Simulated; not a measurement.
## AsP (buckled honeycomb monolayer): band edges against the vacuum level

Aim: where the band edges of AsP (buckled honeycomb monolayer) lie below the vacuum, level by level.

Method: density functionals and G0W0, plane waves, PAW, Coulomb interaction cut off across the vacuum.

**1. The structure**

The cell holds 2 atoms: 1 P and 1 As. Its edges and angles: a = 3.401 Å, b = 3.401 Å, c = 25.800 Å, α = 90.0°, β = 90.0°, γ = 120.0°. Vacuum lies along c.

The structure was relaxed with PBEsol. The runs that relaxed it are not among those shown. The Coulomb interaction is cut off across the vacuum.

**2. PBEsol, 6×6×1 mesh**

The cheap functional maps the bands first; the places of the edges decide which points the dearer methods must see.

This step: DFT, PBEsol, plane waves, PAW; PAW set soft_1.

input.yaml reads:

```yaml
crystal:
  lattice:
    - [3.4011980971, 0.0, 0.0]
    - [-1.7005990485, 2.9455239554, 0.0]
    - [0.0, 0.0, 25.8]
  atoms:
    - { symbol: P, position: [0.3333333333, 0.6666666667, 0.4744223159] }
    - { symbol: As, position: [0.6666666667, 0.3333333333, 0.5255776841] }
  periodic: [true, true, false]
kpoints:
  mp_grid: { grid: [6, 6, 1] }
  band_path:
    path:
      - [0, 0, 0]
      - [0.5, 0, 0]
      - [0.3333333333333, 0.3333333333333, 0]
      - [0, 0, 0]
    npoints: 10
hamiltonian:
  xc: pbesol
  pseudopotentials: { kind: paw, paw: { folder: soft_1 }, xc_functional: pbe }
scf:
  occupations: { method: fermi_dirac, width: 0.02 }
  n_extra_bands: 4
output:
  eigenvalues: true
  forces: true
  stress: true
  write_density: true
  write_potential: true
  elf: true
  volumetric_format: npy
```

Run with:

```bash
$ dft run input.yaml --threads 4 --pin off --max-ram 17510MiB --backend cpu --events-out ev --progress --plain --runs-dir out
```

Numbers of over 12 decimals in the logs are rounded to 6 here.

The log of the run:

```text
scf.n_extra_bands = 4 over 10 filled bands (N_el = 20.0): the run solves 14 bands
Engine: dft, aarch64-unknown-linux-gnu
Pseudopotentials: kind: paw
Pseudopotential: P, paw, valence charge 5, recommended cutoff 420 eV (normal), soft_1/P.paw
Pseudopotential: As, paw, valence charge 15, recommended cutoff 420 eV (normal), soft_1/As.paw
Functional definition: PBEsol
  exchange = pbesol_x
  correlation = pbesol_c
Crystal: 2 atoms, lattice volume = 258.472 Å³
Basis set: ecut = 420 eV, 5091 PW (Γ), exchange–correlation on 48×48×360 points (8 copies of the dense FFT grid, shifted against one another)
Bands: 14, of which v1, the nominal top of the filled ones, is band 10 counted from 1 (9 counted from 0)
Symmetry: 6 space group operations
Space group: P3m1 (ITA 156), of the structure as read, at distance tolerance 6.4e-5 Å
k-points: 7 of 36 (time reversal used)
Non-local potential: P, projectors of the file, l = 0: 2, l = 1: 2, l = 2: 1
Non-local potential: As, projectors of the file, l = 0: 2, l = 1: 2, l = 2: 3, l = 3: 1
PAW form: soft (Blöchl's): semilocal exchange-correlation on the pseudo side does not see the compensation charge
PAW frozen core: P, regenerated for the run's functional, and the local potential with it (the file was generated under x = pbe(κ = 0.804, μ = 0.219515), c = pbe(β = 0.066725))
PAW frozen core: As, regenerated for the run's functional, and the local potential with it (the file was generated under x = pbe(κ = 0.804, μ = 0.219515), c = pbe(β = 0.066725))
PAW one-centre angular grid: P, 110 points (default); XC on 64 Gauss nodes
PAW one-centre angular grid: As, 590 points (default); XC on 64 Gauss nodes
Initial density: superposition of atomic densities (neutral atoms: chi_scale 0, normalization atom)
Initial wavefunctions: pseudopotential atomic-orbital guess
Functional: x = pbesol(κ = 0.804, μ = 0.123457), c = pbesol(β = 0.046)
iter 1 solved again at ethr=2.66e-3 eV; its pass at ethr=3.10e-3 eV (dr2=5.32e-1 eV) is discarded
SCF iter   1: F=—  HF=-5552.901612 eV  |F-HF|=—  |Δ(HF+E_count)|=         —  Δρ=1.35e-2  dr2=5.04e-1  ethr=2.66e-3  ⟨swp⟩=1.1  Hψ=1131  notcnv=0
preconditioner: auto → none  [insulator: Δε(μ)=1.877 eV  Ē_g=9.963 eV  σ=0.020 eV  W_gap=1.00  n_scr=14 (ndim 8)  ℏωp=7.3 eV  f_vac=0.773  D(μ)=0.00/eV (n_scr^D=0)  ε∞_Penn≈1.5]
SCF iter   2: F=—  HF=-5552.937221 eV  |F-HF|=—  |Δ(HF+E_count)|=   3.56e-2  Δρ=8.79e-3  dr2=1.17e0  ethr=2.52e-3  ⟨swp⟩=4.1  Hψ=286  notcnv=0  recentre
SCF iter   3: F=—  HF=-5552.864249 eV  |F-HF|=—  |Δ(HF+E_count)|=   7.30e-2  Δρ=8.41e-3  dr2=5.10e-1  ethr=2.52e-3  ⟨swp⟩=4.1  Hψ=284  notcnv=0
SCF iter   4: F=—  HF=-5552.790518 eV  |F-HF|=—  |Δ(HF+E_count)|=   7.37e-2  Δρ=2.74e-3  dr2=1.10e-2  ethr=2.52e-3  ⟨swp⟩=3.1  Hψ=258  notcnv=0
SCF iter   5: F=—  HF=-5552.787048 eV  |F-HF|=—  |Δ(HF+E_count)|=   3.47e-3  Δρ=4.81e-4  dr2=1.03e-3  ethr=5.52e-5  ⟨swp⟩=4.0  Hψ=220  notcnv=0
SCF iter   6: F=—  HF=-5552.786845 eV  |F-HF|=—  |Δ(HF+E_count)|=   2.03e-4  Δρ=1.71e-4  dr2=2.77e-5  ethr=5.14e-6  ⟨swp⟩=2.9  Hψ=168  notcnv=0
SCF iter   7: F=—  HF=-5552.786841 eV  |F-HF|=—  |Δ(HF+E_count)|=   4.19e-6  Δρ=3.41e-5  dr2=1.70e-6  ethr=1.38e-7  ⟨swp⟩=3.1  Hψ=192  notcnv=0
SCF iter   8: F=—  HF=-5552.786841 eV  |F-HF|=—  |Δ(HF+E_count)|=   1.95e-7  Δρ=8.51e-6  dr2=1.11e-7  ethr=8.50e-9  ⟨swp⟩=2.9  Hψ=191  notcnv=0
SCF iter   9: F=-5552.786841 eV  HF=-5552.786841 eV  |F-HF|=1.02e-8  |Δ(HF+E_count)|=   5.98e-8  Δρ=1.60e-6  dr2=1.46e-8  ethr=5.00e-10  ⟨swp⟩=16.9  Hψ=902  notcnv=0
SCF 1 converged in 9 iterations: F = -5552.786841 eV  dr2 = 1.46e-8
[...]
NSCF: frozen V_eff on 31 k-points
WARN: The output density's exchange-correlation potential varies sharply where the density is thin. Do not read a vacuum level from v_tot or v_xc, or from such a field of the output density. On a cell that repeats whose density bears no net charge and no dipole along the vacuum's axis use v_es (v_loc + v_h of the components); under efield.dipole_correction with no amplitude use v_es + v_field, which holds any externa [...]
SCF converged after 9 iterations
Free energy (F): -5552.786841 eV
Harris-Foulkes:  -5552.786841 eV  (|F-HF|=1.02e-8)
Internal energy: -5552.786841 eV  (E = F + TS)
E sigma→0 (E₀):  -5552.786841 eV
Fermi energy:    -4.875246 eV
--- Per-component energies (eV) ---
  E_band       = -518.101105
  E_kinetic    = 163.972715
  E_local      = -22289.828739  (includes V_loc(G=0)·N_el)
  E_nonlocal   = -358.537906
  E_hartree    = 11110.292452
  E_xc         = -140.824894
  E_vxc        = -132.977944  (∫ρ·V_xc dr)
  E_paw        = -2514.520913  (= ΣΔE_a)
  E_vpaw       = -121.308738  (= ΣTr[D̂ρ^β])
  E_aug_tail   = -0.000006  (compensation charges beyond the density's cutoff)
  E_ewald      = 8475.647924
  E_core_change = 1.012526  (= ΣΔE_core)
  E_smearing   = -0.000000  (= −TS)
  E_closure    = -0.000000  (closes the sum)
  Σ components = -5552.786841   (vs F -5552.786841, Δ=0.00e0)
--- Forces (eV/Å), atoms counted from 1 ---
  atom   1  P      0.00000000     0.00000000     0.03844661
  atom   2  As    -0.00000000    -0.00000000    -0.03846186
  max |Σ_I F_I| component: 1.53e-5 eV/Å
--- 2D stress c σ (N/m, compression-positive) ---
        0.168605      -0.000000       0.000000
       -0.000000       0.168605       0.000000
        0.000000       0.000000       0.000000
  P = ½ c Tr σ = 0.1686 N/m
--- Band table (eV; the first three rows and the last of 7) ---
  k-point 0: bands = [... 6 lower, -12.5694, -6.3485, -5.7030, -5.7030, -2.8134, -1.9223, -1.9223, -0.6890]
  k-point 1: bands = [... 6 lower, -12.4101, -8.1660, -6.4628, -6.1366, -3.1228, -1.1343 (-1.1343°), -0.8386, -0.1145]
  k-point 2: bands = [... 6 lower, -13.1475, -9.7484, -7.4393, -6.3120, -4.0255, -1.7662, -0.6997, 0.9991]
  k-point 6: bands = [... 6 lower, -15.2556, -10.7406, -7.7268, -7.6507, -3.7906, -0.7658, -0.6284, 2.5366]
  ° read free of the cell's end (the report's vacuum.weakly_bound_levels)
```

Run time: 2.2 s. Hardware: 4 threads of Arm Neoverse V1, shared host; peak memory 0.46 GiB; 7.8 s of CPU time.

Reading the cycles: dr2 is the Hartree energy of the density residual (eV), the measure of convergence; HF is the Harris–Foulkes estimate of the energy, which meets the free energy F at convergence.

Numbers from this step:

| Property | Result |
| --- | --- |
| filled bands | 10 |
| gap | 1.678 eV |
| valence top at | Γ |
| conduction bottom at | k = (0.000, 0.333, 0.000) |
| least direct gap | 2.149 eV |
| cell height | 25.80 Å |
| thickness between outer atoms | 1.320 Å |
| ionisation potential (top face) | 5.468 eV |
| electron affinity (top face) | 3.791 eV |

The gap is indirect, with the least direct gap 0.47 eV higher.

Planar mean of the electrostatic potential energy against height above the sheet's middle:

| height above the sheet's middle (Å) | planar mean of the electrostatic potential energy (eV) |
| --- | --- |
| -7.60 | 0.235 |
| -7.17 | 0.235 |
| -6.74 | 0.235 |
| -6.31 | 0.235 |
| -6.02 | 0.235 |
| -5.59 | 0.235 |
| -5.16 | 0.234 |
| -4.73 | 0.234 |
| -4.30 | 0.233 |
| -3.87 | 0.230 |
| -3.44 | 0.219 |
| -3.01 | 0.181 |
| -2.72 | 0.115 |
| -2.29 | -0.178 |
| -1.86 | -1.19 |
| -1.43 | -4.64 |
| -1.00 | -11.8 |
| -0.57 | -14.7 |
| -0.14 | -13.9 |
| 0.14 | -11.6 |
| 0.57 | -8.02 |
| 1.00 | -8.13 |
| 1.43 | -5.98 |
| 1.86 | -1.90 |
| 2.29 | -0.743 |
| 2.72 | -0.390 |
| 3.01 | -0.306 |
| 3.44 | -0.257 |
| 3.87 | -0.242 |
| 4.30 | -0.237 |
| 4.73 | -0.235 |
| 5.16 | -0.235 |
| 5.59 | -0.235 |
| 6.02 | -0.235 |
| 6.31 | -0.235 |
| 6.74 | -0.235 |
| 7.17 | -0.235 |
| 7.60 | -0.235 |

**3. HSE06, 6×6×1 mesh**

The screened hybrid is the usual rung above semilocal functionals: a quarter of exact exchange, cut off beyond a few ångström.

This step: DFT, HSE06, plane waves, PAW; PAW set soft_1.

input.yaml reads:

```yaml
crystal:
  lattice:
    - [3.4011980971, 0.0, 0.0]
    - [-1.7005990485, 2.9455239554, 0.0]
    - [0.0, 0.0, 25.8]
  atoms:
    - { symbol: P, position: [0.3333333333, 0.6666666667, 0.4744223159] }
    - { symbol: As, position: [0.6666666667, 0.3333333333, 0.5255776841] }
  periodic: [true, true, false]
kpoints:
  mp_grid: { grid: [6, 6, 1] }
  band_path:
    path:
      - [0.0, 0.0, 0.0]
      - [0.5, 0.0, 0.0]
      - [0.3333333333, 0.3333333333, 0.0]
      - [0.0, 0.3333333333, 0.0]
      - [0.3, 0.0, 0.0]
    npoints: 1
hamiltonian:
  xc: hse06
  pseudopotentials: { kind: paw, paw: { folder: soft_1 } }
scf:
  occupations: { method: fixed }
  n_extra_bands: 4
  convergence: { dr2_threshold: 1.0e-10 }
output:
  eigenvalues: true
  write_density: true
  write_potential: true
  elf: true
  volumetric_format: npy
```

The log of the run:

```text
[...]
davidson cushion auto → on  (no smearing: the cushion is to keep the highest requested band from converging to the state above it; pin scf.eigensolver.cushion to override)
Crystal: 2 atoms, lattice volume = 258.472 Å³
Basis set: ecut = 420 eV, 5091 PW (Γ)
Bands: 14, of which v1, the nominal top of the filled ones, is band 10 counted from 1 (9 counted from 0)
Symmetry: 6 space group operations
[...]
k-points: 7 of 36 (time reversal used)
[...]
SCF iter   6: F=-5611.677927 eV  HF=-5611.677965 eV  |F-HF|=3.82e-5  |Δ(HF+E_count)|=   1.51e-4  Δρ=2.24e-4  dr2=9.53e-5  ethr=5.83e-6  ⟨swp⟩=4.3  Hψ=327  notcnv=0
SCF 1 stopped early in 6 iterations: F = -5611.677927 eV  dr2 = 9.53e-5
[...]
NSCF: frozen V_eff on 5 k-points
[...]
hybrid SCF converged: 2 outer / 11 inner (+6 warm-up), last move |dexx| = 3.46e-7 eV, tail = 1.44e-8 eV
Stability not checked: this state was not tested for a lower state beside it, because the functional holds exact exchange (a hybrid, or Hartree-Fock), whose exchange loop this test does not read (fock_operator; see scf.lower_state_search)
Free energy (F): -5613.248715 eV
Frozen-core exchange: fock
[...]
Internal energy: -5613.248715 eV  (E = F + TS)
E sigma→0 (E₀):  -5613.248715 eV
Fermi energy:    -6.134991 eV
[...]
--- Band table (eV; the first three rows and the last of 7) ---
  k-point 0: bands = [... 6 lower, -13.7360, -6.8596, -6.1350, -6.1350, -2.2808, -1.4490, -1.4490, -0.6241]
  k-point 1: bands = [... 6 lower, -13.5476, -8.7636, -6.9505, -6.6362, -2.7230, -0.5873, -0.4913, 0.1236]
  k-point 2: bands = [... 6 lower, -14.3218, -10.5682, -8.0281, -6.8232, -3.7110, -1.3219, -0.1117, 1.1263]
  k-point 6: bands = [... 6 lower, -16.7490, -11.5969, -8.3446, -8.3255, -3.4755, -0.2621, -0.0785, 2.9836]
  the weakly bound empty levels are not read free of the cell's end (exact_exchange)
```

Wall time 44 s (4 threads); peak memory 1.5 GiB.

This step gave:

| Item | Value |
| --- | --- |
| gap | 2.424 eV |
| valence top at | Γ |
| conduction bottom at | k = (0.000, 0.333, 0.000) |
| least direct gap | 2.987 eV |
| cell height | 25.80 Å |
| thickness between outer atoms | 1.320 Å |
| ionisation potential (top face) | 5.894 eV |
| electron affinity (top face) | 3.470 eV |
| exact-exchange fraction | 0.25 |

The gap stands +0.75 eV against PBEsol.

**4. PBE0, 6×6×1 mesh**

PBE0 keeps its quarter of exact exchange at all distances, which suits crystals with ε∞ near 4 best.

This step: DFT, PBE0, plane waves, PAW; PAW set soft_1.

Changes to input.yaml since step 3:

```diff
@@ -20,3 +20,3 @@
 hamiltonian:
-  xc: hse06
+  xc: pbe0
   pseudopotentials: { kind: paw, paw: { folder: soft_1 } }
@@ -25,8 +25,3 @@
   n_extra_bands: 4
-  convergence: { dr2_threshold: 1.0e-10 }
 output:
   eigenvalues: true
-  write_density: true
-  write_potential: true
-  elf: true
-  volumetric_format: npy
```

The log of the run:

```text
[...]
Crystal: 2 atoms, lattice volume = 258.472 Å³
Basis set: ecut = 420 eV, 5091 PW (Γ)
Bands: 14, of which v1, the nominal top of the filled ones, is band 10 counted from 1 (9 counted from 0)
Symmetry: 6 space group operations
[...]
k-points: 7 of 36 (time reversal used)
[...]
--- Band table (eV; the first three rows and the last of 7) ---
  k-point 0: bands = [... 6 lower, -14.1668, -7.2540, -6.4737, -6.4737, -1.9487, -1.0847, -1.0847, -0.4019]
  k-point 1: bands = [... 6 lower, -13.9760, -9.1431, -7.2977, -7.0156, -2.3800, -0.2074, -0.2007, 0.3781]
  k-point 2: bands = [... 6 lower, -14.7475, -10.9796, -8.3906, -7.1911, -3.3782, -0.9589, 0.2776, 1.3791]
  k-point 6: bands = [... 6 lower, -17.1773, -12.0143, -8.7254, -8.7090, -3.1313, 0.1174, 0.3026, 3.3521]
  the weakly bound empty levels are not read free of the cell's end (exact_exchange)
[key lines of the parts left out:]
Free energy (F): -5613.390669 eV
Fermi energy:    -6.473675 eV
```

The job ended after 44 s (4 threads; peak memory 1.5 GiB).

This step gave:

- gap: 3.095 eV
- valence top at: Γ
- conduction bottom at: k = (0.000, 0.333, 0.000)
- least direct gap: 3.679 eV
- ionisation potential (top face): 6.229 eV
- electron affinity (top face): 3.133 eV

The gap stands +1.42 eV against PBEsol.

**5. G0W0@PBEsol, 92 bands, 6×6×1 mesh**

G0W0 replaces the xc potential by the self-energy, built once from these orbitals. Only a window of levels is corrected, while the sums run over the empty bands that the input names. This step takes PAW set soft_1 files.

This step: G0W0 on PBEsol, plane waves, PAW; PAW set soft_1.

input.yaml reads:

```yaml
crystal:
  lattice:
    - [3.4011980971, 0.0, 0.0]
    - [-1.7005990485, 2.9455239554, 0.0]
    - [0.0, 0.0, 25.8]
  atoms:
    - { symbol: P, position: [0.3333333333, 0.6666666667, 0.4744223159] }
    - { symbol: As, position: [0.6666666667, 0.3333333333, 0.5255776841] }
  periodic: [true, true, false]
kpoints:
  mp_grid: { grid: [6, 6, 1] }
hamiltonian:
  xc: pbesol
  pseudopotentials: { kind: paw, paw: { folder: soft_1 }, xc_functional: pbe }
scf:
  occupations: { method: fixed }
gw:
  n_empty_bands: 82
  ecut_chi: 27.0
  qp_bands: [v2, c2]
  qp_kpoints: band_edges
  screening: { model: contour_deformation }
```

The log of the run:

```text
[...]
Crystal: 2 atoms, lattice volume = 258.472 Å³
Basis set: ecut = 420 eV, 5091 PW (Γ)
Bands: 14, of which v1, the nominal top of the filled ones, is band 10 counted from 1 (9 counted from 0)
Symmetry: 6 space group operations
[...]
k-points: 7 of 36 (time reversal used)
[...]
1    12     -1.1343    -9.4624    -3.9548   -14.6310  0.7083     0.1096     0.0794  root
[...]
6     9     -7.7268   -16.0877     2.3868   -13.5692  0.7061    -7.8586    -7.8585  root
     6    10     -7.6508   -15.9848     2.5535   -13.2729  0.6914    -7.8096    -7.8092  root
     6    11     -3.7907    -7.4135    -3.0243   -11.2860  0.7505    -2.9235    -2.9424  root
     6    12     -0.7658    -7.2631    -3.8391   -12.0244  0.7299     0.1786     0.1563  root
[key lines of the parts left out:]
SCF converged after 9 iterations
Free energy (F): -5552.786890 eV
Fermi energy:    -5.703075 eV
```

The job ended after 12 s (4 threads; peak memory 0.72 GiB; 43 s of CPU time).

This step gave:

```
bands summed                                 : 92
plane waves in the screening matrix          : 99
G0W0 gap on the mesh                         : 2.419 eV
k of the valence top                         : 0, 0, 0
k of the conduction bottom                   : 0, 0.3333, 0
starting gap on the mesh                     : 1.678 eV
least direct G0W0 gap on the computed points : 3.310 eV
```

The gap on the mesh goes from 1.68 eV to 2.42 eV, a correction of +0.74 eV. Between the two edge states, bare exchange in place of the xc potential would open the gap by 5.25 eV, and correlation takes back 4.51 eV.

(Continued in part 2 of 2.)

[Paths, hosts, dates, memory and timing lines, banners, echoed tables and standing remarks are left out of the program output.]

[Logs are printed without paths, hosts, clocks, repeated set-up lines and the standing remarks that a program may print on its own settings, such as how far it seeks lower states.]

[Runs of the session that timed out or met a known fault of the program may be left out.]

[Cells called generated may have been cut or substituted from an entry of the Crystallography Open Database or the Materials Project.]

[Hosts, paths, dates, database ids (printed as entryN), source tags and the programs' standing remarks are cut or masked in the printed files.]
